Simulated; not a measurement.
# 1T-PbI2 bilayer (AA) in a perpendicular field

Wanted: the out-of-plane response of the 1T-PbI2 bilayer (AA). A positive field points along +c.

Program: an electronic-structure code. Level of theory: plane-wave DFT, PBE-D3(BJ), built-in PAW. Results are calculated unless marked as measured.

Most raw output is cut from this account.

## 1. The structure

The cell holds 6 atoms: 4 I and 2 Pb. Cell: a = 4.660 Å, b = 4.660 Å, c = 44.778 Å, α = 90.0°, β = 90.0°, γ = 120.0°. Regions: layer 1: 1T-PbI2, 3 atoms (2 I and 1 Pb); layer 2: 1T-PbI2, 3 atoms (2 I and 1 Pb). Vacuum lies along c.

## 2. Relaxing the slab

The starting cell is a guess, so the in-plane lattice and the atoms are relaxed first, with the slab cut off from its images along the normal.

input.yaml reads:

```yaml
crystal:
  lattice:
    - [4.66, 0.0, 0.0]
    - [-2.33, 4.0356783816, 0.0]
    - [0.0, 0.0, 44.7777087644]
  atoms:
    - { symbol: I, position: [0.6666666667, 0.3333333333, 0.4232016448] }
    - { symbol: Pb, position: [0.0, 0.0, 0.4431764764] }
    - { symbol: I, position: [0.3333333333, 0.6666666667, 0.463151308] }
    - { symbol: I, position: [0.6666666667, 0.3333333333, 0.536848692] }
    - { symbol: Pb, position: [0.0, 0.0, 0.5568235236] }
    - { symbol: I, position: [0.3333333333, 0.6666666667, 0.5767983552] }
  periodic: [true, true, false]
kpoints:
  mp_grid: { grid: [12, 12, 1] }
hamiltonian:
  xc: pbe
  dispersion: d3bj
scf:
  occupations: { method: fermi_dirac, width: 0.05 }
  convergence: { dr2_threshold: 1.0e-09 }
relax:
  f_tol: 0.004
  max_steps: 90
  cell: {}
output:
  write_potential: true
  write_density: true
  volumetric_format: npy
```

Run with:

```
dft run input.yaml --threads 4 --pin off --max-ram 8192MiB --backend cpu --events-out ev --progress --plain --runs-dir out
```

Elapsed: 10 min, on 4 threads of Intel Xeon at 2.50GHz (Skylake/Cascade Lake), shared host; peak memory 1.9 GiB; 29 min of CPU time.

Relaxation path:

```csv
step,energy less that of the first step (eV),largest force component (eV/Å),volume (Å³)
1,0.0000,4.1580,842.10
2,-3.8473,2.6062,877.50
3,-5.6361,1.6283,897.93
4,-6.4533,0.9287,913.44
5,-6.8025,0.4825,924.48
6,-6.9811,0.2444,926.89
7,-7.1005,0.1249,916.82
8,-7.2108,0.0913,883.56
9,-7.2921,0.0711,853.15
10,-7.3408,0.0363,824.35
11,-7.3569,0.0224,799.49
12,-7.3578,0.0062,805.58
13,-7.3579,0.0011,804.36
14*,-7.3567,0.0011,804.36
```

Relaxation steps marked * repeat the geometry before them on a plane-wave basis chosen anew for their cell, so energy and pressure can jump there.

The run keeps the 12 symmetry operations that it works with, so distortions that break them were not tested.

```csv
cell as run,before,after,change
a (Å),4.660,4.554,-2.3 %
b (Å),4.660,4.554,-2.3 %
```

The atoms that moved most (Å, along periodic axes as changes of fractional coordinates times the final cell, across vacuum about the mean position):

```csv
atom,dx,dy,dz,length
I1,0.000,0.000,-1.965,1.965
I6,0.000,0.000,1.965,1.965
Pb5,0.000,0.000,0.959,0.959
Pb2,0.000,0.000,-0.959,0.959
I3,0.000,0.000,0.041,0.041
I4,0.000,0.000,-0.041,0.041
```

Final coordinates:

```xyz
6
Lattice="4.5544 0.0000 0.0000 -2.2772 3.9442 0.0000 0.0000 0.0000 44.7777" Properties=species:S:1:pos:R:3
I     2.2772    1.3147   16.9846
Pb    0.0000    0.0000   18.8852
I     0.0000    2.6295   20.7802
I     2.2772    1.3147   23.9975
Pb    0.0000    0.0000   25.8925
I     0.0000    2.6295   27.7931
```

This step gave:

| Property | Result |
| --- | --- |
| gap on the k-mesh | 2.446 eV |

The lattice constant a goes from 4.660 to 4.554 Å.

## 3. Single point, field 0, start network

A sawtooth potential applies the field, turning back in the middle of the vacuum. With the dipole correction the typed value is the field outside the slab. The induced dipole is small, so the SCF threshold is tight.

The cell differs from the one that the last finished run ended in (c 44.778 → 28.808 Å).

input.yaml reads:

```yaml
crystal:
  lattice:
    - [4.5543712259, 0.0, 0.0]
    - [-2.277185613, 3.9442011799, 0.0]
    - [0.0, 0.0, 28.8084668109]
  atoms:
    - { symbol: I, position: [0.6666666667, 0.3333333333, 0.3124081562] }
    - { symbol: Pb, position: [0.0, 0.0, 0.3783825918] }
    - { symbol: I, position: [0.3333333333, 0.6666666667, 0.444161441] }
    - { symbol: I, position: [0.6666666667, 0.3333333333, 0.555838559] }
    - { symbol: Pb, position: [0.0, 0.0, 0.6216174082] }
    - { symbol: I, position: [0.3333333333, 0.6666666667, 0.6875918438] }
kpoints:
  mp_grid: { grid: [12, 12, 1] }
  band_path:
    path: [[0, 0, 0], [0.5, 0, 0], [0.33333333, 0.33333333, 0], [0, 0, 0]]
    npoints: 16
hamiltonian:
  xc: pbe
  dispersion: d3bj
scf:
  occupations: { method: fermi_dirac, width: 0.02585 }
  convergence: { dr2_threshold: 1.0e-10 }
efield:
  axis: 3
  dipole_correction: true
  ramp_position: 0.97
  ramp_width: 0.06
  amplitude: 0
output:
  dos: { projected: true, e_range: [-6, 5] }
  write_potential: true
  write_density: true
  volumetric_format: npy
  elf: true
```

Elapsed: 69 s, on 4 threads; peak memory 1.6 GiB; 3.7 min of CPU time.

Numbers from this step:

* dipole along the normal: 1.15e-7 e·Å
* gap along the path: 2.447 eV
* smallest direct gap along the path: 2.472 eV
* ionisation energy, upper face: 6.256 eV
* electron affinity, upper face: 3.810 eV
* gap, the smaller of path and mesh: 2.446 eV

Running mean over a fixed 2.7 Å (it still follows the layers) of the planar mean; the ramp of the sawtooth is left out. Electron's electrostatic potential energy less the Fermi level against z:

z (Å), electron's electrostatic potential energy less the Fermi level (eV) and a bar from the least value:
```
      3.5       5.00 ##############################
      4.0       5.00 ##############################
      4.5       5.00 ##############################
      5.0       5.00 ##############################
      5.5       4.99 ##############################
      6.0       4.95 ##############################
      6.5       4.80 #############################
      7.0       4.20 ###########################
      7.5       3.23 ########################
      8.0       2.19 ####################
      8.5       1.01 ################
      9.0      -0.30 ###########
      9.5      -1.87 ######
     10.0      -2.92 ##
     10.5      -3.40 
     11.0      -3.46 
     11.5      -3.31 #
     12.0      -2.60 ###
     12.5      -1.32 ########
     13.0       0.21 #############
     13.5       1.26 #################
     14.0       1.83 ###################
     14.5       1.85 ###################
     15.0       1.71 ##################
     15.5       0.89 ###############
     16.0      -0.33 ###########
     16.5      -1.88 ######
     17.0      -2.95 ##
     17.5      -3.41 
     18.0      -3.46 
     18.5      -3.29 #
     19.0      -2.59 ###
     19.5      -1.30 ########
     20.0       0.26 #############
     20.5       1.46 #################
     21.0       2.61 ######################
     21.5       3.61 #########################
     22.0       4.51 ############################
     22.5       4.89 ##############################
     23.0       4.97 ##############################
     23.5       4.99 ##############################
     24.0       5.00 ##############################
     24.5       5.00 ##############################
     25.0       5.00 ##############################
     25.5       5.00 ##############################
```

The density of states has structure finer than the step of the table below, so its rows give means over 0.25 eV, whole bins alone (the curve runs from -6 to 3.18 eV). Peaks (eV: height): -2.200: 18.6, -2.090: 16.2, -2.000: 17.5, -1.860: 16.5, -1.400: 19.0, 2.600: 23.8, 2.680: 22.6.

Density of states against energy, zero at the Fermi level of the run, which the smearing sets inside the gap; means over each step:

```csv
energy (eV),density of states (states/eV a cell)
-4.50,0
-4.25,2.10
-4.00,5.41
-3.75,5.16
-3.50,7.07
-3.25,8.15
-3.00,9.39
-2.75,5.75
-2.50,10.7
-2.25,10.1
-2.00,13.5
-1.75,5.78
-1.50,9.46
-1.25,2.66
-1.00,0
-0.75,0
-0.50,0
-0.25,0
0.00,0
0.25,0
0.50,0
0.75,0
1.00,0
1.25,0.133
1.50,0.746
1.75,3.04
2.00,6.66
2.25,8.75
2.50,9.63
2.75,11.5
3.00,5.13
```

Projected DOS per atom over height of the atomic layer and energy from the Fermi level. Layers: I Pb I I Pb I from below.

Values in states/eV, 22 rows by 6 columns, each cell a mean:
```
0.43 1.86 0.47 0.47 1.86 0.43
0.71 3.76 0.71 0.71 3.76 0.71
0.53 2.95 0.49 0.49 2.95 0.53
0.15 0.96 0.13 0.13 0.96 0.15
0.01 0.11 0.01 0.01 0.11 0.01
0.00 0.00 0.00 0.00 0.00 0.00
0.00 0.00 0.00 0.00 0.00 0.00
0.00 0.00 0.00 0.00 0.00 0.00
0.00 0.00 0.00 0.00 0.00 0.00
0.00 0.00 0.00 0.00 0.00 0.00
0.52 0.18 0.64 0.64 0.18 0.52
1.54 0.41 1.59 1.59 0.41 1.54
3.16 0.19 3.20 3.20 0.19 3.16
2.61 0.35 1.71 1.71 0.35 2.61
1.59 0.71 1.46 1.46 0.71 1.59
1.42 0.89 1.73 1.73 0.89 1.42
0.89 0.75 1.12 1.12 0.75 0.89
0.53 0.57 0.78 0.78 0.57 0.53
0.01 0.01 0.02 0.02 0.01 0.01
0.00 0.00 0.00 0.00 0.00 0.00
0.00 0.00 0.00 0.00 0.00 0.00
0.00 0.00 0.00 0.00 0.00 0.00
```
Columns: height of the atomic layer (Å) from 9 to 19.8 (not evenly spaced); rows upwards: energy from the Fermi level (eV) from -5.96 to 3.13.

Electronic bands along the path, in eV, zero at the Fermi level of the run, which the smearing sets inside the gap:

```csv
point,band 45,band 46,band 47,band 48,band 49,band 50,band 51,band 52
Γ,-1.90,-1.84,-1.84,-1.28,1.19,1.33,2.11,2.11
halfway,-1.97,-1.84,-1.62,-1.34,1.69,1.99,2.47,2.56
M,-2.13,-2.00,-1.93,-1.69,1.82,2.03,2.60,2.64
halfway,-2.21,-2.05,-1.59,-1.58,2.23,2.31,2.60,2.63
K,-2.07,-2.07,-1.71,-1.38,2.32,2.32,2.79,2.79
halfway,-2.14,-1.87,-1.40,-1.37,2.10,2.23,2.26,2.46
Γ,-1.90,-1.84,-1.84,-1.28,1.19,1.33,2.11,2.11
```

ELF in the ca plane at fractional y = 0.000, with atoms of Pb within 0.2 Å of it. It is the smooth field of the valence electrons, not physical close to the nuclei.

Values, 7 rows by 16 columns, each cell a mean:
```
0.00 0.00 0.00 0.00 0.00 0.01 0.03 0.13 0.32 0.24 0.23 0.04 0.01 0.02 0.14 0.32
0.00 0.00 0.00 0.00 0.00 0.07 0.28 0.28 0.29 0.33 0.24 0.30 0.04 0.23 0.27 0.29
0.00 0.00 0.00 0.00 0.02 0.24 0.64 0.66 0.24 0.15 0.56 0.65 0.12 0.52 0.65 0.22
0.00 0.00 0.00 0.00 0.03 0.30 0.70 0.74 0.31 0.16 0.67 0.71 0.14 0.58 0.73 0.29
0.00 0.00 0.00 0.00 0.01 0.18 0.56 0.57 0.22 0.18 0.46 0.58 0.09 0.45 0.56 0.21
0.00 0.00 0.00 0.00 0.00 0.03 0.16 0.19 0.33 0.37 0.20 0.17 0.03 0.13 0.18 0.34
0.00 0.00 0.00 0.00 0.00 0.00 0.01 0.13 0.28 0.17 0.25 0.02 0.00 0.01 0.14 0.27
```
Columns run along c (16.0 Å, from fractional 0.07 to 0.62 of the cell), rows up along a (4.6 Å). Atoms in or near the plane, at fractional coordinates: Pb at (0.38, 0.00), Pb at (0.62, 0.00).

Valence density in the ca plane at fractional y = 0.000, with atoms of Pb within 0.2 Å of it. It is the smooth field of the valence electrons, not physical close to the nuclei.

Ten steps, logarithmic in the rise over the least value, from '0' (0.00 × 1e0 e/Å³) to '9' (8.81 × 1e0 e/Å³), each cell a mean:
```
00000000000000000000124799853100000000001468
00000000000000000000113577642100000000011356
00000000000000000001112344321111000000111234
00000000000000000011111122111111100001111112
00000000000000000122221111112222110011222111
00000000000000000122221100112222110012222210
00000000000000000122221100112222110012222111
00000000000000000112221111111221100011222111
00000000000000000011111233221111000001111122
00000000000000000000112455432110000000011245
00000000000000000000124688752100000000001368
00000000000000000000124799863100000000002479
```
Columns run along c (16.0 Å, from fractional 0.07 to 0.62 of the cell), rows up along a (4.6 Å). Atoms in or near the plane, at fractional coordinates: Pb at (0.38, 0.00), Pb at (0.62, 0.00).

Electrostatic potential energy in the ca plane at fractional y = 0.000, with atoms of Pb within 0.2 Å of it. With pseudopotentials it is smooth inside the atoms' cores, unlike the true potential.

Ten even steps from '0' (-37 eV) to '9' (5 eV), each cell a mean:
```
99999999999999999999984001027899999999998500
99999999999999999999987200158999999999998730
99999999999999999999998755688999999999999875
99999999999999999999999888899999999999999988
99999999999999999999899999999989999999989999
99999999999999999998899999999888999999888999
99999999999999999998899999999889999999889999
99999999999999999999999998999999999999999999
99999999999999999999998877889999999999999887
99999999999999999999987521378999999999999852
99999999999999999999985000037999999999998610
99999999999999999999983012017899999999998401
```
Columns run along c (16.0 Å, from fractional 0.07 to 0.62 of the cell; values clipped at the 3rd and 97th percentile), rows up along a (4.6 Å). Atoms in or near the plane, at fractional coordinates: Pb at (0.38, 0.00), Pb at (0.62, 0.00).

The gap is 2.45 eV, with the valence edge 6.26 eV and the conduction edge 3.81 eV under the upper vacuum level. Spin-orbit coupling, left out in this run, matters for the bands of elements this heavy.

## 4. Atoms held, field 0.1 V/Å

Changes to input.yaml since step 3:

```diff
@@ -26,7 +26,6 @@
   dipole_correction: true
-  ramp_position: 0.97
-  ramp_width: 0.06
-  amplitude: 0
+  ramp_position: 0.9684
+  ramp_width: 0.0632
+  amplitude: 0.1
 output:
-  dos: { projected: true, e_range: [-6, 5] }
   write_potential: true
@@ -34,2 +33 @@
   volumetric_format: npy
-  elf: true
```

Run time: 71 s. Hardware: 4 threads; peak memory 1.4 GiB.

The dipole is 0.113 e·Å, and the gap 2.405 eV.

## 5. Atoms held, field -0.1 V/Å

Changes to input.yaml since step 4:

```diff
@@ -28,3 +28,3 @@
   ramp_width: 0.0632
-  amplitude: 0.1
+  amplitude: -0.1
 output:
```

Wall time 71 s (4 threads); peak memory 1.4 GiB.

The dipole is -0.113 e·Å, and the gap 2.405 eV.

## 6. Atoms held, field 0.2 V/Å

Changes to input.yaml since step 5:

```diff
@@ -28,3 +28,3 @@
   ramp_width: 0.0632
-  amplitude: -0.1
+  amplitude: 0.2
 output:
```

It took 75 s on 4 threads; peak memory 1.4 GiB; 3.9 min of CPU time.

The dipole is 0.226 e·Å, and the gap 2.300 eV.

## 7. Atoms held, field 0.3 V/Å

Changes to input.yaml since step 6:

```diff
@@ -26,5 +26,5 @@
   dipole_correction: true
-  ramp_position: 0.9684
-  ramp_width: 0.0632
-  amplitude: 0.2
+  ramp_position: 0.9659
+  ramp_width: 0.0682
+  amplitude: 0.3
 output:
```

It took 78 s on 4 threads; peak memory 1.4 GiB.

The dipole is 0.339 e·Å, and the gap 2.172 eV.

## 8. Response, atoms held

This step: plane-wave DFT, PBE-D3(BJ), built-in PAW; response to a field along the normal, atoms held.

The dipoles give the slope, and the difference of two potentials shows where the field is screened.

Numbers from this step:

```
equivalent conductor thickness p/(ε₀AE) : 11.37 Å
distance between the outer atoms        : 10.81 Å
```

Dipole of the cell against applied field:

```csv
applied field (V/Å),dipole of the cell (e·Å)
-0.100,-0.113
0.000,0
0.100,0.113
0.200,0.226
0.300,0.339
```

Local field over the applied field, running mean. From the potentials at -0.1 and 0.1 V/Å; running mean over 2.8 Å. Local field over applied field against z:

```csv
z (Å),local field over applied field
4.5,0.998
5.0,0.995
5.5,0.984
6.0,0.956
6.5,0.892
7.0,0.780
7.5,0.635
8.0,0.478
8.5,0.326
9.0,0.202
9.5,0.126
10.0,0.0967
10.5,0.0870
11.0,0.0857
11.5,0.0896
12.0,0.105
12.5,0.143
13.0,0.215
13.5,0.292
14.0,0.340
14.5,0.352
15.0,0.326
15.5,0.264
16.0,0.184
16.5,0.125
17.0,0.0969
17.5,0.0874
18.0,0.0856
18.5,0.0891
19.0,0.105
19.5,0.149
20.0,0.244
20.5,0.383
21.0,0.538
21.5,0.693
22.0,0.828
22.5,0.922
23.0,0.970
23.5,0.990
24.0,0.997
24.5,0.999
```

Electrons, planar mean, per unit field. Induced electron density against z:

z (Å), induced electron density (e/Å³ per V/Å) and a bar from the least value:
```
        5    0.00002 ###############
        6    0.00017 ################
        7    0.00122 #####################
        8    0.00318 ##############################
        9    0.00086 ###################
       10   -0.00029 ##############
       11    0.00015 ################
       12    0.00002 ###############
       13   -0.00132 #########
       14   -0.00181 #######
       15    0.00223 ##########################
       16    0.00087 ###################
       17   -0.00024 ##############
       18    0.00012 ################
       19    0.00003 ###############
       20   -0.00137 #########
       21   -0.00321 
       22   -0.00087 ###########
       23   -0.00011 ###############
       24   -0.00001 ###############
```

The smaller of the gaps on the path and on the k-mesh, counted as 0 under 0.03 eV. The gap by applied field:

```csv
applied field (V/Å),gap (eV)
-0.100,2.41
0.000,2.45
0.100,2.41
0.200,2.30
0.300,2.17
```

By hand: between -0.1 and 0.1 V/Å the dipole changes by 0.2258 e·Å, a slope of 1.129 e·Å²/V. A perfect conductor of thickness t has p = ε₀AEt, so t = 180.95 × 1.129 / 17.963 = 11.37 Å (e/ε₀ = 180.95 V·Å, A in Å²).

The induced dipole is that of a conductor 11.37 Å thick.

## 9. Outcome

```
gap without field                          : 2.45 eV
ionisation energy, upper face              : 6.26 eV
electron affinity, upper face              : 3.81 eV
equivalent conductor thickness, atoms held : 11.4 Å
```

The induced dipole equals that of a perfect conductor 11.37 Å thick, while the outer atoms lie 10.81 Å apart; an out-of-plane ε follows only once a thickness t is chosen, by 1 − 1/ε = 11.37 Å / t. The gap goes from 2.45 eV to 2.17 eV at 0.3 V/Å. Semilocal functionals give gaps that are too small, and excitons are not included. Atoms moved by up to 2.0 Å in the relaxation, so the end structure is to be read from its coordinates and not from the name. Spin-orbit coupling is left out, which matters for the bands of elements this heavy.

[Logs are printed without paths, hosts, clocks, repeated set-up lines and the standing remarks that a program may print on its own settings, such as how far it seeks lower states.]

[Hosts, paths, dates, database ids (printed as entryN), source tags and the programs' standing remarks are cut or masked in the printed files.]

[Maps of the electrostatic potential energy from the program leave out the sawtooth potential of an applied field or a dipole correction, so their vacuum need not be flat; planar profiles and work functions include it.]
